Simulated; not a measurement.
# Gap series from W(110) / 4.75 Å vacuum / W(110)

Aim: how fast does the conductance fall with the vacuum gap, starting from W(110) / 4.75 Å vacuum / W(110)?

Method: plane-wave DFT, LDA, PAW files; density and current solved under bias between two reservoirs (Landauer), atoms on ideal sites; PAW set soft_1.

### 1. The structure

The cell holds 22 atoms: 22 W. Its edges and angles: a = 2.741 Å, b = 2.741 Å, c = 63.507 Å, α = 90.0°, β = 90.0°, γ = 109.5°. It derives from W. Regions: left lead, 11 atoms (11 W); right lead, 11 atoms (11 W). Vacuum lies along c.

### 2. Gap of 4.75 Å

The density is solved on a 7×7 mesh with one point along the slab's normal, since vacuum closes the cell; the transmission takes a finer 16×16 mesh, because tunnelling weighs small parts of the zone. The current is taken at 300 K, and the energy step of 0.036 eV resolves that Fermi function; the density is filled with the wider smearing of 0.1 eV, which the coarser mesh needs. The outer part of each lead acts as a reservoir.

Contents of input.yaml:

```yaml
crystal:
  lattice:
    - [1.5824, -2.2378515411, 0.0]
    - [1.5824, 2.2378515411, 0.0]
    - [0.0, 0.0, 63.507030822]
  atoms:
    - { symbol: W, position: [0.0, 0.0, 0.1102240163] }
    - { symbol: W, position: [0.5, 0.5, 0.1454618713] }
    - { symbol: W, position: [0.0, 0.0, 0.1806997262] }
    - { symbol: W, position: [0.5, 0.5, 0.2159375812] }
    - { symbol: W, position: [0.0, 0.0, 0.2511754361] }
    - { symbol: W, position: [0.5, 0.5, 0.2864132911] }
    - { symbol: W, position: [0.0, 0.0, 0.3216511461] }
    - { symbol: W, position: [0.5, 0.5, 0.356889001] }
    - { symbol: W, position: [0.0, 0.0, 0.392126856] }
    - { symbol: W, position: [0.5, 0.5, 0.4273647109] }
    - { symbol: W, position: [0.0, 0.0, 0.4626025659] }
    - { symbol: W, position: [0.0, 0.0, 0.5373974341] }
    - { symbol: W, position: [0.5, 0.5, 0.5726352891] }
    - { symbol: W, position: [0.0, 0.0, 0.607873144] }
    - { symbol: W, position: [0.5, 0.5, 0.643110999] }
    - { symbol: W, position: [0.0, 0.0, 0.6783488539] }
    - { symbol: W, position: [0.5, 0.5, 0.7135867089] }
    - { symbol: W, position: [0.0, 0.0, 0.7488245639] }
    - { symbol: W, position: [0.5, 0.5, 0.7840624188] }
    - { symbol: W, position: [0.0, 0.0, 0.8193002738] }
    - { symbol: W, position: [0.5, 0.5, 0.8545381287] }
    - { symbol: W, position: [0.0, 0.0, 0.8897759837] }
kpoints:
  mp_grid: { grid: [7, 7, 1] }
hamiltonian:
  xc: lda
  pseudopotentials: { kind: paw, paw: { folder: soft_1 }, xc_functional: pbe }
scf:
  occupations: { method: fermi_dirac, width: 0.1 }
  max_iter: 80
output:
  current_voltage:
    leads: [[4, 6], [15, 17]]
    bias: [0.6]
    kmesh: [16, 16]
    de: 0.036
    electrode_ends: [10, 11]
  write_potential: true
  write_density: true
  volumetric_format: npy
  elf: true
```

The run is started by

```bash
> dft run input.yaml --threads 4 --pin off --max-ram 15360MiB --backend cpu --events-out ev --progress --plain --runs-dir out
```

Numbers of over 12 decimals in the logs are rounded to 6 here.

The log of the run:

```text
Engine: dft, x86_64-unknown-linux-gnu
Pseudopotentials: kind: paw
Pseudopotential: W, paw, valence charge 14, recommended cutoff 420 eV (normal), soft_1/W.paw
Functional definition: SPW92
  exchange = slater_x
  correlation = pw_c
Crystal: 22 atoms, lattice volume = 449.779 Å³
Basis set: ecut = 420 eV, 8951 PW (Γ)
Bands: 185, of which v1, the nominal top of the filled ones, is band 154 counted from 1 (153 counted from 0)
Symmetry: 8 space group operations
Space group: Cmmm (ITA 65), of the structure as read, at distance tolerance 7.7e-5 Å
k-points: 16 of 49
Non-local potential: W, projectors of the file, l = 0: 3, l = 1: 2, l = 2: 2, l = 3: 1
PAW form: soft (Blöchl's): semilocal exchange-correlation on the pseudo side does not see the compensation charge
PAW frozen core: W, regenerated for the run's functional, and the local potential with it (the file was generated under x = pbe(κ = 0.804, μ = 0.219515), c = pbe(β = 0.066725))
PAW one-centre angular grid: W, 590 points (default); XC on 64 Gauss nodes
Initial density: superposition of atomic densities (neutral atoms: chi_scale 0, normalization atom)
Initial wavefunctions: pseudopotential atomic-orbital guess
Functional: x = slater, c = lda
SCF iter   1: F=—  HF=-222875.090240 eV  |F-HF|=—  |Δ(HF+E_count)|=         —  Δρ=5.73e-2  dr2=1.31e2  ethr=3.10e-3  ⟨swp⟩=8.0  Hψ=13062  notcnv=0
preconditioner: auto → LDOS  [metal: Δε(μ)=0.003 eV  Ē_g=5.284 eV  σ=0.100 eV  W_gap=0.01  n_scr=118 (ndim 8)  ℏωp=20.1 eV  f_vac=0.181  D(μ)=15.99/eV (n_scr^D=110)  β→1.0]
SCF iter   2: F=—  HF=-222870.080511 eV  |F-HF|=—  |Δ(HF+E_count)|=    5.01e0  Δρ=2.94e-2  dr2=3.61e1  ethr=3.10e-3  ⟨swp⟩=4.3  Hψ=7402  notcnv=0  defer=29
SCF iter   3: F=—  HF=-222868.195053 eV  |F-HF|=—  |Δ(HF+E_count)|=    1.89e0  Δρ=6.57e-3  dr2=5.07e-1  ethr=3.10e-3  ⟨swp⟩=3.4  Hψ=6066  notcnv=0  defer=26
SCF iter   4: F=—  HF=-222868.088510 eV  |F-HF|=—  |Δ(HF+E_count)|=   1.07e-1  Δρ=2.49e-3  dr2=9.02e-2  ethr=1.65e-4  ⟨swp⟩=3.1  Hψ=6164  notcnv=0  defer=12
SCF iter   5: F=—  HF=-222868.074379 eV  |F-HF|=—  |Δ(HF+E_count)|=   1.41e-2  Δρ=8.27e-4  dr2=1.04e-2  ethr=2.93e-5  ⟨swp⟩=2.3  Hψ=4499  notcnv=0  defer=12
SCF iter   6: F=—  HF=-222868.074058 eV  |F-HF|=—  |Δ(HF+E_count)|=   3.21e-4  Δρ=2.40e-4  dr2=5.00e-4  ethr=3.39e-6  ⟨swp⟩=2.2  Hψ=4211  notcnv=0  defer=12
SCF iter   7: F=—  HF=-222868.074084 eV  |F-HF|=—  |Δ(HF+E_count)|=   2.62e-5  Δρ=7.77e-5  dr2=6.16e-5  ethr=1.62e-7  ⟨swp⟩=2.9  Hψ=4934  notcnv=0  defer=12
SCF iter   8: F=—  HF=-222868.074796 eV  |F-HF|=—  |Δ(HF+E_count)|=   7.12e-4  Δρ=2.27e-5  dr2=6.23e-6  ethr=2.00e-8  ⟨swp⟩=2.9  Hψ=5022  notcnv=0  defer=12
SCF iter   9: F=—  HF=-222868.074796 eV  |F-HF|=—  |Δ(HF+E_count)|=   4.46e-7  Δρ=7.40e-6  dr2=5.63e-7  ethr=2.02e-9  ⟨swp⟩=2.8  Hψ=4911  notcnv=0  defer=12
SCF iter  10: F=-222868.074796 eV  HF=-222868.074796 eV  |F-HF|=4.31e-9  |Δ(HF+E_count)|=   8.20e-8  Δρ=2.36e-6  dr2=3.98e-8  ethr=3.25e-11  ⟨swp⟩=16.1  Hψ=9404  notcnv=0
SCF 1 converged in 10 iterations: F = -222868.074796 eV  dr2 = 3.98e-8
  greatest PAW one-centre occupation: 0.999 electrons in one spin orbital (limit 2), on the W atom at site 14 (counted from 0), in its partial waves of l = 0
bias +0 V, iteration  1: dr2 6.84e-3 eV, mean Fermi level 16.0267 eV
bias +0 V, iteration  2: dr2 4.56e-4 eV, mean Fermi level 16.0291 eV
bias +0 V, iteration  3: dr2 9.68e-5 eV, mean Fermi level 16.0290 eV
bias +0 V, iteration  4: dr2 3.23e-6 eV, mean Fermi level 16.0292 eV
bias +0 V, iteration  5: dr2 2.55e-7 eV, mean Fermi level 16.0293 eV
bias +0 V, iteration  6: dr2 3.30e-8 eV, mean Fermi level 16.0294 eV
bias +0.6 V, iteration  1: dr2 3.19e2 eV, mean Fermi level 16.0129 eV
bias +0.6 V, iteration  2: dr2 4.89e1 eV, mean Fermi level 16.0326 eV
bias +0.6 V, iteration  3: dr2 6.19e0 eV, mean Fermi level 16.0336 eV
bias +0.6 V, iteration  4: dr2 1.24e-2 eV, mean Fermi level 16.0333 eV
bias +0.6 V, iteration  5: dr2 1.67e-3 eV, mean Fermi level 16.0337 eV
bias +0.6 V, iteration  6: dr2 2.50e-4 eV, mean Fermi level 16.0338 eV
bias +0.6 V, iteration  7: dr2 5.72e-6 eV, mean Fermi level 16.0338 eV
bias +0.6 V, iteration  8: dr2 2.20e-6 eV, mean Fermi level 16.0338 eV
bias +0.6 V, iteration  9: dr2 5.90e-7 eV, mean Fermi level 16.0338 eV
bias +0.6 V, iteration 10: dr2 1.75e-8 eV, mean Fermi level 16.0339 eV
transmission: 250 of 2482 steps passed
transmission: 504 of 2482 steps passed
[...]
transmission: 2482 of 2482 steps passed
WARN: The output density's exchange-correlation potential varies sharply where the density is thin. Do not read a vacuum level from v_tot or v_xc, or from such a field of the output density. On a cell that repeats whose density bears no net charge and no dipole along the vacuum's axis use v_es (v_loc + v_h of the components); under efield.dipole_correction with no amplitude use v_es + v_field, which holds any externa [...]
SCF converged after 10 iterations
Free energy (F): -222868.074796 eV
Harris-Foulkes:  -222868.074796 eV  (|F-HF|=4.31e-9)
Internal energy: -222867.575523 eV  (E = F + TS)
E sigma→0 (E₀):  -222867.825159 eV
Entropy (-TS):   -0.499273 eV (-22.694 meV/atom)
Fermi energy:    16.026696 eV
--- Per-component energies (eV) ---
  E_band       = -3806.353306
  E_kinetic    = 9272.535664
  E_local      = -380965.628169  (includes V_loc(G=0)·N_el)
  E_nonlocal   = -430.544634
  E_hartree    = 188542.216469
  E_xc         = -5840.009472
  E_vxc        = -5081.196028  (∫ρ·V_xc dr)
  E_paw        = -183139.567354  (= ΣΔE_a)
  E_vpaw       = -3685.945141  (= ΣTr[D̂ρ^β])
  E_aug_tail   = 0.003211  (compensation charges beyond the density's cutoff)
  E_ewald      = 149687.187277
  E_core_change = 6.231486  (= ΣΔE_core)
  E_smearing   = -0.499273  (= −TS)
  E_closure    = -0.000000  (closes the sum)
  Σ components = -222868.074796   (vs F -222868.074796, Δ=0.00e0)
--- Band table (eV; the first three rows and the last of 16) ---
  k-point 0: bands = [... 150 lower, 15.0750, 15.0752, 15.0847, 15.3504, 15.5145, 15.5149, 15.7144, 16.0506, ... 27 higher]
  k-point 1: bands = [... 150 lower, 15.2110, 15.2568, 15.3150, 15.3271, 15.3381, 15.5545, 15.5722, 15.7144, ... 27 higher]
  k-point 2: bands = [... 150 lower, 14.5138, 14.7216, 14.7216, 14.8922, 16.7752, 17.1247, 17.1248, 17.2094, ... 27 higher]
  k-point 15: bands = [... 150 lower, 16.6808, 16.7873, 16.8627, 16.8865, 16.9795, 17.0578, 17.3679, 17.4099, ... 27 higher]
--- Current–voltage curve ---
  leads      : [4, 6] from 7.00 to 29.38 and [15, 17] from 34.13 to 56.51 Å, reservoirs outside 21.24 and 42.27
  electrodes : end at 29.38 and 34.13 Å
  density    : 349 bands, filled at a thermal energy of 1.000e-1 eV; current at 300 K
  bias (V)   current (A)   every other point   every other energy   edges, levels   drop (V)   electrons moved   misfit (meV)   iterations
        +0      0.0000e0            0.0000e0             0.0000e0        0.0000e0     +0.000            0.00e0           37.9   6
      +0.6     4.3327e-6           4.3888e-6            4.3280e-6       5.3516e-8     +0.533           5.62e-3           78.5   10
  At 0 V the conductance is 1.0754e-5 S, 1.5185e14 S/m².
```

Wall time 5.2 min (4 threads of Intel Xeon Platinum 8488C (Sapphire Rapids), shared host); peak memory 5.7 GiB; 19 min of CPU time.

This step gave:

```yaml
free_energy: -222868.0748 eV
energy_at_zero_smearing: -222867.8252 eV
fermi_energy: 16.03 eV
conductance_at_0_v: 1.52e14 S/m²
conductance_at_0_v_per_cell: 0.1388 G₀
current_at_0p6_v: 4.33e-6 A
voltage_drop_at_0p6_v: 0.5331 V
cell_area: 7.082 Å²
i_v_at_the_lowest_positive_bias_per_cell: 0.09320 G₀
```

Cell area 7.082 Å². Current through one cell, I against bias:

| bias (V) | current through one cell, I (μA) |
| --- | --- |
| 0.000 | 0 |
| 0.600 | 4.33 |

Curves for up to five of the biases; the window between the two Fermi levels is ±V/2. Transmission per spin, zone mean against energy, zero at the mean Fermi level; read off at these points:

| energy (eV) | 0 V | 0.6 V |
| --- | --- | --- |
| -0.576 | - | 0.0522 |
| -0.540 | - | 0.0531 |
| -0.504 | - | 0.0557 |
| -0.468 | - | 0.0583 |
| -0.432 | - | 0.0683 |
| -0.396 | - | 0.0788 |
| -0.360 | - | 0.0780 |
| -0.324 | - | 0.0776 |
| -0.288 | 0.0749 | 0.0732 |
| -0.252 | 0.0864 | 0.0663 |
| -0.216 | 0.0955 | 0.0650 |
| -0.180 | 0.107 | 0.0708 |
| -0.144 | 0.101 | 0.0741 |
| -0.108 | 0.0970 | 0.0746 |
| -0.072 | 0.112 | 0.0754 |
| -0.036 | 0.110 | 0.0745 |
| 0.000 | 0.146 | 0.0821 |
| 0.036 | 0.163 | 0.104 |
| 0.072 | 0.195 | 0.106 |
| 0.108 | 0.192 | 0.0961 |
| 0.144 | 0.188 | 0.0887 |
| 0.180 | 0.203 | 0.0898 |
| 0.216 | 0.225 | 0.122 |
| 0.252 | 0.215 | 0.144 |
| 0.288 | 0.225 | 0.171 |
| 0.324 | - | 0.198 |
| 0.360 | - | 0.194 |
| 0.396 | - | 0.192 |
| 0.432 | - | 0.204 |
| 0.468 | - | 0.212 |
| 0.504 | - | 0.223 |
| 0.540 | - | 0.201 |
| 0.576 | - | 0.183 |

Table of open channels of the leads at 0 V, zone mean by energy, zero at the Fermi level:

| energy (eV) | channels left | channels right |
| --- | --- | --- |
| -0.288 | 0.672 | 0.672 |
| -0.252 | 0.672 | 0.672 |
| -0.216 | 0.688 | 0.688 |
| -0.180 | 0.688 | 0.688 |
| -0.144 | 0.703 | 0.703 |
| -0.108 | 0.719 | 0.719 |
| -0.072 | 0.719 | 0.719 |
| -0.036 | 0.859 | 0.859 |
| 0.000 | 0.883 | 0.883 |
| 0.036 | 0.875 | 0.875 |
| 0.072 | 0.969 | 0.969 |
| 0.108 | 0.984 | 0.984 |
| 0.144 | 1.05 | 1.05 |
| 0.180 | 1.06 | 1.06 |
| 0.216 | 1.16 | 1.16 |
| 0.252 | 1.21 | 1.21 |
| 0.288 | 1.23 | 1.23 |

Table of Hartree potential energy less that at 0 V, planar mean, 0.6 V by z:

z (Å), Hartree potential energy less that at 0 V, planar mean, 0.6 V (eV) and a bar from the least value:
```
        0      0.006 ###############
        2      0.125 #####################
        4      0.241 ###########################
        6      0.306 ##############################
        8      0.305 ##############################
       10      0.305 ##############################
       12      0.302 ##############################
       14      0.301 ##############################
       16      0.293 #############################
       18      0.287 #############################
       20      0.277 #############################
       22      0.268 ############################
       24      0.257 ############################
       26      0.237 ###########################
       28      0.216 #########################
       30      0.214 #########################
       32     -0.118 #########
       34     -0.230 ###
       36     -0.234 ###
       38     -0.248 ##
       40     -0.256 ##
       42     -0.263 ##
       44     -0.265 ##
       46     -0.275 #
       48     -0.284 #
       50     -0.293 
       52     -0.294 
       54     -0.296 
       56     -0.295 
       58     -0.291 
       60     -0.201 #####
       62     -0.083 ###########
```

ELF in the ca plane at fractional y = 0.000, with atoms of W within 0.2 Å of it. It is the smooth field of the valence electrons, not physical close to the nuclei.

Values, 5 rows by 16 columns, each cell a mean:
```
0.39 0.42 0.57 0.36 0.37 0.35 0.55 0.46 0.39 0.40 0.44 0.58 0.18 0.06 0.01 0.00
0.38 0.33 0.38 0.38 0.35 0.40 0.37 0.32 0.40 0.37 0.33 0.41 0.28 0.14 0.02 0.00
0.39 0.41 0.33 0.44 0.37 0.45 0.34 0.38 0.41 0.38 0.37 0.38 0.43 0.19 0.02 0.00
0.38 0.33 0.51 0.35 0.34 0.37 0.47 0.35 0.39 0.37 0.35 0.52 0.20 0.11 0.02 0.00
0.41 0.46 0.46 0.38 0.40 0.36 0.47 0.48 0.40 0.42 0.46 0.48 0.21 0.05 0.01 0.00
```
Columns run along c (16.0 Å, from fractional 0.72 to 0.97 of the cell), rows up along a (2.7 Å). Atoms in or near the plane, at fractional coordinates: W at (0.75, 0.00), W at (0.82, 0.00), W at (0.89, 0.00).

Valence density in the ca plane at fractional y = 0.000, with atoms of W within 0.2 Å of it. It is the smooth field of the valence electrons, not physical close to the nuclei.

Ten even steps from '0' (0.0 e/Å³) to '9' (5.6 e/Å³), each cell a mean:
```
00013998300000002799410000001599610000000000
00001464100000001365200000000255300000000000
00000111000000000111000000000011100000000000
00000000000000000000000000000000000000000000
00000010000000000010000000000011000000000000
00001232100000000233100000000133100000000000
00002796200000001687300000001488510000000000
00014999300000003899510000001699710000000000
```
Columns run along c (16.0 Å, from fractional 0.72 to 0.97 of the cell), rows up along a (2.7 Å). Atoms in or near the plane, at fractional coordinates: W at (0.75, 0.00), W at (0.82, 0.00), W at (0.89, 0.00).

Electrostatic potential energy in the ca plane at fractional y = 0.000, with atoms of W within 0.2 Å of it. With pseudopotentials it is smooth inside the atoms' cores, unlike the true potential.

Ten even steps from '0' (-30 eV) to '9' (21 eV), each cell a mean:
```
89862000378989873000168988985000048999999999
88874102588888886211478888887311368999999999
88887556788888888655789888898755689999999999
88998878898888898888899888899888899999999999
88998767898888898767889888898877889999999999
88886323688888887423588888887522479999999999
88873000478888884000268888886100158999999999
99861000278999873000168999984000048999999999
```
Columns run along c (16.0 Å, from fractional 0.72 to 0.97 of the cell; values clipped at the 3rd and 97th percentile), rows up along a (2.7 Å). Atoms in or near the plane, at fractional coordinates: W at (0.75, 0.00), W at (0.82, 0.00), W at (0.89, 0.00).

I/V at 0.6 V is 0.09320 G0 per cell. The conductance at 0 V is 1.5 times that: the 0 V transmission averaged over ±0.3 eV is 0.15; the step from there to 0.093 is the change of the transmission under bias.

By hand: at 0.6 V the transmission averages 0.0928 per spin between −V/2 and V/2, so I ≈ G0 T V = 7.748×10⁻⁵ S × 0.0928 × 0.6 V = 4.3e-6 A, against 4.3e-6 A from the program's sum.

### 3. The sweep at 6.5 Å, gap 6.5 A, plane to plane

The gap changes to 6.5 Å.

The cell differs from the one that the last finished run ended in (c 63.507 → 65.257 Å).

Contents of input.yaml:

```yaml
crystal:
  lattice:
    - [1.5824, -2.2378515411, 0.0]
    - [1.5824, 2.2378515411, 0.0]
    - [0.0, 0.0, 65.257030822]
  atoms:
    - { symbol: W, position: [0.0, 0.0, 0.1072681351] }
    - { symbol: W, position: [0.5, 0.5, 0.1415610153] }
    - { symbol: W, position: [0.0, 0.0, 0.1758538956] }
    - { symbol: W, position: [0.5, 0.5, 0.2101467758] }
    - { symbol: W, position: [0.0, 0.0, 0.244439656] }
    - { symbol: W, position: [0.5, 0.5, 0.2787325362] }
    - { symbol: W, position: [0.0, 0.0, 0.3130254164] }
    - { symbol: W, position: [0.5, 0.5, 0.3473182966] }
    - { symbol: W, position: [0.0, 0.0, 0.3816111768] }
    - { symbol: W, position: [0.5, 0.5, 0.415904057] }
    - { symbol: W, position: [0.0, 0.0, 0.4501969373] }
    - { symbol: W, position: [0.0, 0.0, 0.5498030627] }
    - { symbol: W, position: [0.5, 0.5, 0.584095943] }
    - { symbol: W, position: [0.0, 0.0, 0.6183888232] }
    - { symbol: W, position: [0.5, 0.5, 0.6526817034] }
    - { symbol: W, position: [0.0, 0.0, 0.6869745836] }
    - { symbol: W, position: [0.5, 0.5, 0.7212674638] }
    - { symbol: W, position: [0.0, 0.0, 0.755560344] }
    - { symbol: W, position: [0.5, 0.5, 0.7898532242] }
    - { symbol: W, position: [0.0, 0.0, 0.8241461044] }
    - { symbol: W, position: [0.5, 0.5, 0.8584389847] }
    - { symbol: W, position: [0.0, 0.0, 0.8927318649] }
kpoints:
  mp_grid: { grid: [7, 7, 1] }
hamiltonian:
  xc: lda
  pseudopotentials: { kind: paw, paw: { folder: soft_1 }, xc_functional: pbe }
scf:
  occupations: { method: fermi_dirac, width: 0.1 }
  max_iter: 80
output:
  current_voltage:
    leads: [[4, 6], [15, 17]]
    bias: [0.6]
    kmesh: [16, 16]
    de: 0.036
    electrode_ends: [10, 11]
  write_potential: true
  write_density: true
  volumetric_format: npy
```

The log of the run:

```text
[...]
Crystal: 22 atoms, lattice volume = 462.173 Å³
Basis set: ecut = 420 eV, 9189 PW (Γ)
Bands: 185, of which v1, the nominal top of the filled ones, is band 154 counted from 1 (153 counted from 0)
Symmetry: 8 space group operations
[...]
k-points: 16 of 49
[...]
k-point 2: bands = [... 150 lower, 14.1323, 14.1550, 14.1550, 14.1771, 16.4917, 16.5575, 16.5585, 16.6129, ... 27 higher]
  k-point 15: bands = [... 150 lower, 16.1665, 16.1763, 16.3073, 16.3090, 16.4435, 16.4501, 16.8230, 16.8253, ... 27 higher]
--- Current–voltage curve ---
[...]
electrodes : end at 29.38 and 35.88 Å
  density    : 344 bands, filled at a thermal energy of 1.000e-1 eV; current at 300 K
[...]
At 0 V the conductance is 3.8064e-6 S, 5.3744e13 S/m².
[key lines of the parts left out:]
SCF converged after 10 iterations
Free energy (F): -222867.927861 eV
Fermi energy:    15.459480 eV
```

Elapsed: 5.2 min, on 4 threads; peak memory 5.3 GiB; 19 min of CPU time.

Numbers from this step:

* free energy: -222867.9279 eV
* energy at zero smearing: -222867.6762 eV
* Fermi energy: 15.46 eV
* conductance at 0 V: 5.37e13 S/m²
* conductance at 0 V per cell: 0.04913 G₀
* current at 0.6 V: 8.37e-7 A
* voltage drop at 0.6 V: 0.5870 V
* I/V at the lowest positive bias, per cell: 0.01801 G₀

[end of part 1 of 2]

[Logs are printed without paths, hosts, clocks, repeated set-up lines and the standing remarks that a program may print on its own settings, such as how far it seeks lower states.]

[Hosts, paths, dates, database ids (printed as entryN), source tags and the programs' standing remarks are cut or masked in the printed files.]
